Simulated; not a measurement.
**Random rutile alloy of IrO2 and SiO2 (96 atoms): geometry optimisation**

Aim: bring random rutile alloy of IrO2 and SiO2 (96 atoms) to a nearby minimum of the energy and see what moves.

Method: Kohn-Sham DFT, PBE, PAW (set soft_2), plane waves.

Report form: the programs' logs are mostly left out.

## Step 1: The structure

The cell holds 96 atoms: 16 Si, 64 O and 16 Ir. Its edges and angles: a = 8.677 Å, b = 8.677 Å, c = 11.638 Å, α = 90.0°, β = 90.0°, γ = 90.0°. It derives from IrO2 (rutile) and SiO2, repeated 2×2×4. Rutile IrO2, 2 x 2 x 4 conventional cells, 16 of 32 Ir sites given to Si at random (x = 0.500), lattice by Vegard's rule (cell 4.338, 4.338, 2.909, 90, 90, 90); every coordinate displaced by a Gaussian of 0.07 Å.

Before any run, some limits are plain. The host structure and its lattice constant were typed by rule, without a check against the phase diagram. The main run has no spin polarisation, so moments on Ir can't form in it, and no Hubbard term. The levels lack spin–orbit coupling, which is large for the heavy elements here.

## Step 2: Single point at the start

A single point comes first, to see the forces before anything moves.

File input.yaml:

```yaml
crystal:
  lattice:
    - [8.677, 0.0, 0.0]
    - [0.0, 8.677, 0.0]
    - [0.0, 0.0, 11.638]
  atoms:
    - { symbol: Si, position: [0.01703, 0.01709, 0.0029] }
    - { symbol: Si, position: [0.24927, 0.24694, 0.12538] }
    - { symbol: O, position: [0.1461, 0.1445, 0.98858] }
    - { symbol: O, position: [0.33617, 0.35729, 0.00601] }
    - { symbol: O, position: [0.10523, 0.40739, 0.13225] }
    - { symbol: O, position: [0.40602, 0.09794, 0.1297] }
    - { symbol: Ir, position: [0.00011, 0.00457, 0.25321] }
    - { symbol: Ir, position: [0.25419, 0.2426, 0.36587] }
    - { symbol: O, position: [0.15076, 0.15143, 0.25637] }
    - { symbol: O, position: [0.33459, 0.3354, 0.24583] }
    - { symbol: O, position: [0.08295, 0.39362, 0.37003] }
    - { symbol: O, position: [0.40763, 0.08793, 0.38128] }
    - { symbol: Ir, position: [0.98764, 0.99494, 0.50401] }
    - { symbol: Ir, position: [0.25508, 0.23637, 0.63019] }
    - { symbol: O, position: [0.14031, 0.13965, 0.51126] }
    - { symbol: O, position: [0.34553, 0.3634, 0.51156] }
    - { symbol: O, position: [0.08661, 0.41404, 0.62254] }
    - { symbol: O, position: [0.40047, 0.09558, 0.61864] }
    - { symbol: Si, position: [0.01121, 0.00885, 0.75087] }
    - { symbol: Ir, position: [0.2578, 0.2304, 0.87313] }
    - { symbol: O, position: [0.15098, 0.15143, 0.74901] }
    - { symbol: O, position: [0.33739, 0.34666, 0.75512] }
    - { symbol: O, position: [0.10341, 0.38802, 0.86637] }
    - { symbol: O, position: [0.40672, 0.08413, 0.88183] }
    - { symbol: Si, position: [0.99547, 0.49074, 0.00095] }
    - { symbol: Si, position: [0.26289, 0.73475, 0.11733] }
    - { symbol: O, position: [0.15817, 0.66147, 0.00355] }
    - { symbol: O, position: [0.35141, 0.84604, 0.00407] }
    - { symbol: O, position: [0.08516, 0.91308, 0.11858] }
    - { symbol: O, position: [0.41048, 0.60265, 0.12144] }
    - { symbol: Si, position: [0.01088, 0.50009, 0.25267] }
    - { symbol: Si, position: [0.24992, 0.74934, 0.38639] }
    - { symbol: O, position: [0.14197, 0.64864, 0.24767] }
    - { symbol: O, position: [0.35188, 0.84695, 0.25207] }
    - { symbol: O, position: [0.09954, 0.89678, 0.36881] }
    - { symbol: O, position: [0.39453, 0.58505, 0.37738] }
    - { symbol: Ir, position: [0.98914, 0.49233, 0.4981] }
    - { symbol: Ir, position: [0.25577, 0.75285, 0.62338] }
    - { symbol: O, position: [0.1529, 0.63626, 0.50437] }
    - { symbol: O, position: [0.35011, 0.85802, 0.48683] }
    - { symbol: O, position: [0.107, 0.90702, 0.62822] }
    - { symbol: O, position: [0.41929, 0.59438, 0.62961] }
    - { symbol: Ir, position: [0.00872, 0.508, 0.74881] }
    - { symbol: Si, position: [0.24835, 0.75501, 0.8675] }
    - { symbol: O, position: [0.14826, 0.65869, 0.74284] }
    - { symbol: O, position: [0.33539, 0.84732, 0.75455] }
    - { symbol: O, position: [0.09863, 0.89122, 0.85999] }
    - { symbol: O, position: [0.41024, 0.59756, 0.88688] }
    - { symbol: Si, position: [0.49783, 0.99854, 0.99928] }
    - { symbol: Ir, position: [0.75189, 0.25725, 0.13067] }
    - { symbol: O, position: [0.65413, 0.14267, 0.00165] }
    - { symbol: O, position: [0.84441, 0.35036, 0.99036] }
    - { symbol: O, position: [0.58887, 0.40507, 0.12084] }
    - { symbol: O, position: [0.90419, 0.092, 0.12547] }
    - { symbol: Si, position: [0.50654, 0.99526, 0.24568] }
    - { symbol: Ir, position: [0.75207, 0.25814, 0.37351] }
    - { symbol: O, position: [0.66659, 0.14297, 0.24738] }
    - { symbol: O, position: [0.84886, 0.33169, 0.24781] }
    - { symbol: O, position: [0.58901, 0.3993, 0.37731] }
    - { symbol: O, position: [0.90049, 0.09094, 0.38338] }
    - { symbol: Ir, position: [0.49745, 0.01994, 0.49448] }
    - { symbol: Ir, position: [0.75059, 0.25323, 0.63472] }
    - { symbol: O, position: [0.64218, 0.14982, 0.49539] }
    - { symbol: O, position: [0.8526, 0.3599, 0.49867] }
    - { symbol: O, position: [0.61187, 0.41178, 0.6305] }
    - { symbol: O, position: [0.88937, 0.09401, 0.62181] }
    - { symbol: Si, position: [0.50782, 0.98678, 0.75125] }
    - { symbol: Si, position: [0.74006, 0.25408, 0.86827] }
    - { symbol: O, position: [0.65669, 0.14595, 0.74405] }
    - { symbol: O, position: [0.84882, 0.34761, 0.74866] }
    - { symbol: O, position: [0.60979, 0.40311, 0.87712] }
    - { symbol: O, position: [0.90692, 0.0886, 0.86843] }
    - { symbol: Ir, position: [0.49425, 0.50612, 0.00584] }
    - { symbol: Si, position: [0.75773, 0.75807, 0.12755] }
    - { symbol: O, position: [0.66235, 0.66236, 0.99994] }
    - { symbol: O, position: [0.85487, 0.85148, 0.99667] }
    - { symbol: O, position: [0.5902, 0.90584, 0.12359] }
    - { symbol: O, position: [0.90077, 0.59075, 0.12681] }
    [... 12 atom lines left out ...]
    - { symbol: Si, position: [0.48883, 0.50265, 0.747] }
    - { symbol: Ir, position: [0.74807, 0.75301, 0.87714] }
    - { symbol: O, position: [0.64941, 0.64503, 0.76015] }
    - { symbol: O, position: [0.84334, 0.84626, 0.74711] }
    - { symbol: O, position: [0.61056, 0.91294, 0.88572] }
    - { symbol: O, position: [0.91492, 0.59931, 0.88166] }
kpoints:
  mp_grid: { grid: [2, 2, 1] }
hamiltonian:
  xc: pbe
scf:
  occupations: { method: fermi_dirac, width: 0.05 }
output:
  forces: true
```

Started as:

```
dft run input.yaml --threads 4 --pin off --max-ram 15872MiB --backend cpu --events-out ev --progress --plain --runs-dir out
```

It took 61 s on 4 threads of Arm Neoverse V1, shared host; peak memory 6.5 GiB; 3.9 min of CPU time.

Numbers from this run:

```yaml
free_energy: -237411.3503 eV
free_energy_per_atom: -2473.0349 eV/atom
scf_cycles: 14
r_m_s_force_component: 3.446 eV/Å
longest_force: 15.13 eV/Å
fermi_energy: 14.08 eV
```

The r.m.s. force component of 3.4 eV/Å sets the starting point.

Neighbours are counted within 2.48 Å (O-Ir), 2.16 Å (O-Si).

Length of the force by element and coordination:

| element | coordination | atoms | mean length of the force (eV/Å) | spread | least | most |
| --- | --- | --- | --- | --- | --- | --- |
| Ir | all | 16 | 8.17 | 3.76 | 3.13 | 15.1 |
| O | all | 64 | 4.84 | 2.73 | 0.610 | 15.1 |
| O | 2 | 1 | 4.21 | 0 | 4.21 | 4.21 |
| O | 3 | 63 | 4.85 | 2.75 | 0.610 | 15.1 |
| Si | all | 16 | 2.60 | 1.60 | 0.908 | 6.46 |
| Si | 5 | 1 | 2.81 | 0 | 2.81 | 2.81 |
| Si | 6 | 15 | 2.58 | 1.65 | 0.908 | 6.46 |

## Step 3: Relaxation

With the cell held, the atoms are moved downhill towards a nearby minimum.

Changes to input.yaml since step 2:

```diff
@@ -15 +15,4 @@
   forces: true
+relax:
+  f_tol: 0.05
+  max_steps: 120
```

Wall time 4.8 min (4 threads); peak memory 6.6 GiB; 18 min of CPU time.

The steps of the relaxation:

| step | energy less that of the first step (eV) | largest force component (eV/Å) |
| --- | --- | --- |
| 1 | 0.0000 | 14.1862 |
| 2 | -27.5973 | 4.3086 |
| 3 | -35.8475 | 0.7493 |
| 4 | -35.9956 | 0.4035 |
| 5 | -36.0144 | 0.0789 |
| 6 | -36.0122 | 0.0596 |
| 7 | -36.0172 | 0.0098 |

Relaxation step 6 was tried and not accepted.

The atoms that moved most (Å):

```csv
atom,dx,dy,dz,length
O23,-0.038,0.168,0.326,0.369
O45,0.070,0.051,0.295,0.307
O9,0.078,0.002,-0.297,0.307
O39,0.022,0.220,-0.197,0.296
O3,0.019,-0.023,0.292,0.293
O18,0.097,-0.081,0.264,0.293
O69,-0.054,-0.047,0.278,0.287
O29,0.162,-0.189,-0.131,0.282
```

The relaxation changed the energy by -375 meV/atom, and atoms moved by 0.19 Å r.m.s., 0.37 Å at most.

## Step 4: Structure statistics after relaxation

Bonds before and after, by the cutoffs listed below:

```
pair  bonds before  bonds after  mean before (Å)  mean after (Å)  spread before (Å)  spread after (Å)
O-Ir            96           96            1.887           1.957              0.098             0.035
O-Si            95           96            1.878           1.807              0.106             0.044
```

Density 8.62 g/cm³, 9.127 Å³ an atom.

g(r), total and by pair (bins of 0.2 Å):

```
r (Å)  total   O-O  O-Ir  O-Si  Ir-Ir  Ir-Si  Si-Si
 1.70   1.17  0.00  0.00  5.25   0.00   0.00   0.00
 1.90   2.77  0.00  7.64  4.83   0.00   0.00   0.00
 2.10   0.24  0.07  0.92  0.00   0.00   0.00   0.00
 2.30   0.25  0.57  0.00  0.00   0.00   0.00   0.00
 2.50   1.13  2.54  0.00  0.00   0.00   0.00   0.00
 2.70   1.71  3.73  0.00  0.00   0.00   0.35   1.44
 2.90   0.65  1.09  0.00  0.00   0.95   1.78   1.33
 3.10   0.77  1.35  0.27  0.20   1.44   0.44   0.00
 3.30   1.58  0.23  2.16  2.58   1.44   3.77   6.56
 3.50   0.95  0.31  0.95  0.84   6.39   3.34   1.60
 3.70   0.52  0.33  0.98  0.69   0.00   0.00   0.00
 3.90   1.20  0.50  2.08  2.30   0.00   0.00   0.00
 4.10   0.44  0.44  0.47  0.64   0.00   0.00   0.00
 4.30   1.64  1.46  1.66  1.85   1.75   2.11   1.61
 4.50   1.24  1.30  1.46  1.33   0.28   0.48   0.42
 4.70   1.04  1.99  0.50  0.22   0.00   0.00   0.00
 4.90   0.56  1.06  0.15  0.24   0.00   0.00   0.00
 5.10   1.07  1.08  0.82  1.02   1.44   1.39   2.47
 5.30   1.37  1.12  1.15  0.95   3.70   3.85   3.24
 5.50   1.31  1.17  1.48  1.54   1.17   1.09   0.64
 5.70   0.56  0.28  0.95  0.90   0.17   0.29   0.25
 5.90   0.48  0.25  0.79  0.76   0.15   0.31   0.08
 6.10   0.69  1.09  0.22  0.21   1.24   0.88   1.11
 6.30   0.87  0.89  0.90  1.11   0.28   0.11   0.49
 6.50   1.40  0.86  2.33  2.25   0.00   0.00   0.00
 6.70   1.43  1.85  1.04  1.14   0.66   1.29   1.02
 6.90   1.39  1.50  1.11  0.98   2.38   2.48   1.76
 7.10   1.12  0.92  0.96  0.85   2.73   2.56   3.01
```

Bonds by pair of elements; cutoffs follow the first minimum of g(r), held within bounds set by covalent radii, and pairs that aren't listed don't count as bonded:

```csv
pair A-B,cutoff (Å),bonds,mean length (Å),spread (Å),shortest (Å),B about A,A about B
O-Ir,2.43,96,1.96,0.035,1.88,1.5,6
O-Si,2.16,96,1.81,0.044,1.71,1.5,6
```

How many atoms have how many bonded neighbours:

```
element  mean   3   6
     Ir     6   0  16
      O     3  64   0
     Si     6   0  16
```

Bond angles (no mean is given where the spread exceeds 20°):

| angle | count | mean (°) | spread (°) |
| --- | --- | --- | --- |
| O-Si-O | 240 | - | - |
| O-Ir-O | 240 | - | - |
| Ir-O-Si | 92 | 119 | 14 |
| Si-O-Si | 50 | 124 | 15.5 |
| Ir-O-Ir | 50 | 118 | 12 |

Oxygen atoms by the number of network formers (Si, P, Ge, B, Al, As, Ga) bound to them:

| network formers bound to O | O atoms | per cent |
| --- | --- | --- |
| 0 | 8 | 12.5 |
| 1 | 26 | 40.6 |
| 2 | 20 | 31.2 |
| 3 | 10 | 15.6 |

Network units: each former by its oxygen neighbours and how many of them bridge to another former:

| former | O neighbours | bridging O | atoms |
| --- | --- | --- | --- |
| Si | 6 | 2 | 1 |
| Si | 6 | 3 | 3 |
| Si | 6 | 4 | 3 |
| Si | 6 | 5 | 7 |
| Si | 6 | 6 | 2 |

Rings of the network by King's shortest-path rule, up to 12 atoms, one path for each pair of neighbours; H, halogens, alkali and alkaline-earth atoms are left out, and the last column divides by all other atoms, bonded or not:

| ring size (atoms) | rings | per network atom |
| --- | --- | --- |
| 4 | 32 | 0.333 |
| 6 | 128 | 1.33 |
| 8 | 88 | 0.917 |

With the cutoffs above, all Ir atoms have 6, all O atoms have 3 and all Si atoms have 6 bonded neighbours. Counting bonds to Si alone, not to Ir, 31 % of the oxygens join two of these atoms and 41 % one; 16 % join three; 12 % join none. The commonest Si unit has 6 oxygens, 5 of them shared with other formers (7 of 16 atoms). Rings of 6 atoms are the most common (52 % of those counted); sizes run from 4 to 8.

## Step 5: Single point at the relaxed geometry

The electronic structure is read at the final geometry, in a run of its own.

File input.yaml:

```yaml
crystal:
  lattice:
    - [8.677, 0.0, 0.0]
    - [0.0, 8.677, 0.0]
    - [0.0, 0.0, 11.638]
  atoms:
    - { symbol: Si, position: [0.00239, 0.99108, 0.99591] }
    - { symbol: Si, position: [0.25218, 0.2412, 0.11956] }
    - { symbol: O, position: [0.14833, 0.14182, 0.01365] }
    - { symbol: O, position: [0.34773, 0.34066, 0.01161] }
    [... 86 atom lines left out ...]
    - { symbol: Si, position: [0.50531, 0.50391, 0.75561] }
    - { symbol: Ir, position: [0.75395, 0.75212, 0.87923] }
    - { symbol: O, position: [0.65632, 0.64645, 0.74117] }
    - { symbol: O, position: [0.8535, 0.84805, 0.74161] }
    - { symbol: O, position: [0.58864, 0.90411, 0.87923] }
    - { symbol: O, position: [0.91175, 0.5991, 0.89431] }
kpoints:
  mp_grid: { grid: [2, 2, 1] }
hamiltonian:
  xc: pbe
scf:
  occupations: { method: fermi_dirac, width: 0.05 }
output:
  forces: true
  stress: true
  populations: true
  dos:
    method: { smearing: { sigma: 0.1 } }
    de: 0.1
    projected: { site_lists: { Ir: [Ir], O: [O], Si: [Si] } }
  eigenvalues: true
  write_density: true
  write_potential: true
  volumetric_format: npy
  elf: true
```

It took 1.7 min on 4 threads; peak memory 6.5 GiB.

The run gave:

- free energy: -237447.3674 eV
- free energy per atom: -2473.4101 eV/atom
- SCF cycles: 12
- pressure: 12.27 GPa
- r.m.s. force component: 0.00333 eV/Å
- longest force: 0.0118 eV/Å
- Fermi energy: 13.52 eV
- levels partly filled by over 2 per cent: 20
- spilling of the projection: 0.007044

Löwdin charges by element (they lack the spilled electrons, 0.053 e an atom on average):

```
element  coordination  atoms  mean charge (e)  spread   least    most
     Ir           all     16             1.43  0.0178    1.40    1.46
      O           all     64           -0.673  0.0379  -0.723  -0.559
     Si           all     16             1.58  0.0087    1.57    1.60
```

Charge against the make-up of the first shell:

```csv
Ir neighbours of O,atoms,mean charge (e)
0,10,-0.716
1,20,-0.695
2,26,-0.661
3,8,-0.601
```

States in the cell by windows of 1 eV, zero at the Fermi level; the larger projections on atomic orbitals stand beside the total:

```
from (eV)  to (eV)  total   O p  Ir d
      -14      -12    0.0   0.0   0.0
      -12      -11    2.2   1.4   0.1
      -11      -10   19.4  12.1   2.0
      -10       -9   23.0  14.9   3.9
       -9       -8   47.4  31.3  10.1
       -8       -7   49.3  34.1   9.1
       -7       -6   46.4  34.2   7.2
       -6       -5   56.2  44.3   7.7
       -5       -4   58.0  48.2   7.1
       -4       -3   52.9  45.6   5.6
       -3       -2   32.0  25.5   5.5
       -2       -1   44.3  12.8  30.0
       -1        0   32.1  11.8  19.4
        0        1   16.6   7.1   9.1
        1        2    0.0   0.0   0.0
        2        3   21.4   5.1  12.3
        3        4   28.7   9.5  15.0
        4        5   16.1   5.9   7.2
```

Between -26 and -14 eV lie 128 more states.

The stored curve holds about 591 of the 720 electrons; the rest, give or take the few that broadening carries across the Fermi level, lie in deeper levels below its range.

The levels nearest the highest filled one (over half full), pooled over k-points and spins:

```
level less the highest filled one (eV)  occupation
                                -0.103        1.81
                               -0.0857        1.74
                               -0.0583        1.59
                               -0.0064        1.16
                               -0.0042        1.14
                                     0        1.09
                                0.0201       0.894
                                0.0428       0.679
                                0.0672        0.48
                                0.0768       0.413
                                0.0864       0.354
                                 0.103       0.265
```

Mean Löwdin charges: Ir +1.43, O -0.67, Si +1.58 e (they miss 0.70 % of the electrons, so they add up to more than the cell's charge). The charge on O changes by +0.036 e for each Ir neighbour that takes the place of another kind, on average. Within 0.4 eV of the Fermi level the largest share is Ir d (56 % of the projected weight).

A closer look about O53, whose charge lies farthest from its element's mean: 13 atoms, nearest first, numbered in the order of the input, with positions taken from that point.

| atom | x | y | z | distance (Å) | bonds | Löwdin charge (e) |
| --- | --- | --- | --- | --- | --- | --- |
| O53 | 0.00 | 0.00 | 0.00 | 0.00 | 3 | -0.56 |
| Ir50 | 1.30 | -1.35 | -0.07 | 1.88 | 6 | 1.46 |
| Ir73 | -0.88 | 0.88 | -1.46 | 1.92 | 6 | 1.42 |
| Ir79 | -0.91 | 0.89 | 1.44 | 1.92 | 6 | 1.42 |
| O30 | -1.81 | 1.82 | -0.01 | 2.57 | 3 | -0.67 |
| O4 | -2.21 | -0.53 | -1.29 | 2.61 | 3 | -0.65 |
| O75 | 0.49 | 2.24 | -1.28 | 2.62 | 3 | -0.64 |
| O10 | -2.25 | -0.52 | 1.26 | 2.63 | 3 | -0.66 |
| O58 | 2.22 | -0.41 | 1.42 | 2.67 | 3 | -0.69 |
| O52 | 2.15 | -0.44 | -1.60 | 2.72 | 3 | -0.70 |
| O57 | 0.40 | -2.31 | 1.41 | 2.73 | 3 | -0.69 |
| O81 | 0.49 | 2.26 | 1.46 | 2.73 | 3 | -0.70 |
| O51 | 0.37 | -2.21 | -1.59 | 2.75 | 3 | -0.69 |

The column of bonds counts only the pairs O-Ir within 2.43 Å, O-Si within 2.16 Å; other neighbours, such as metal atoms beside each other in a compound, aren't counted, and periodic images can show an atom twice.

## Step 6: Results

| Quantity | Value |
| --- | --- |
| energy change in the relaxation | -375.2 meV/atom |
| r.m.s. displacement | 0.1868 Å |
| largest displacement | 0.369 Å |
| free energy per atom | -2473.4101 eV/atom |
| density | 8.62 g/cm³ |
| pressure | 12.27 GPa |
| r.m.s. force component | 0.00333 eV/Å |
| wall time of the 3 DFT runs | 7.5 min |

What this shows: Relaxation lowers the energy by 375 meV/atom and moves atoms by 0.19 Å r.m.s.; the r.m.s. force component goes from 3.4 to 0.0033 eV/Å. By the final cutoffs 0 of 191 bonded pairs parted and 1 joined. First to last step the energy falls by 36.017 eV; the largest move, 0.37 Å, is that of O23. The O-Si bonds go from 1.878 Å (spread 0.106) to 1.807 Å (spread 0.044), and their number from 95 to 96. With the cutoffs above, all Ir atoms have 6, all O atoms have 3 and all Si atoms have 6 bonded neighbours. Counting bonds to Si alone, not to Ir, 31 % of the oxygens join two of these atoms and 41 % one; 16 % join three; 12 % join none. 20 levels are partly filled, by over 2 % (on the run's k-points): no clear gap opens at this level.

**Limits.** The pressure of 12 GPa means that a free cell would grow at this level.

[Logs are printed without paths, hosts, clocks, repeated set-up lines and the standing remarks that a program may print on its own settings, such as how far it seeks lower states.]

[Hosts, paths, dates, database ids (printed as entryN), source tags and the programs' standing remarks are cut or masked in the printed files.]
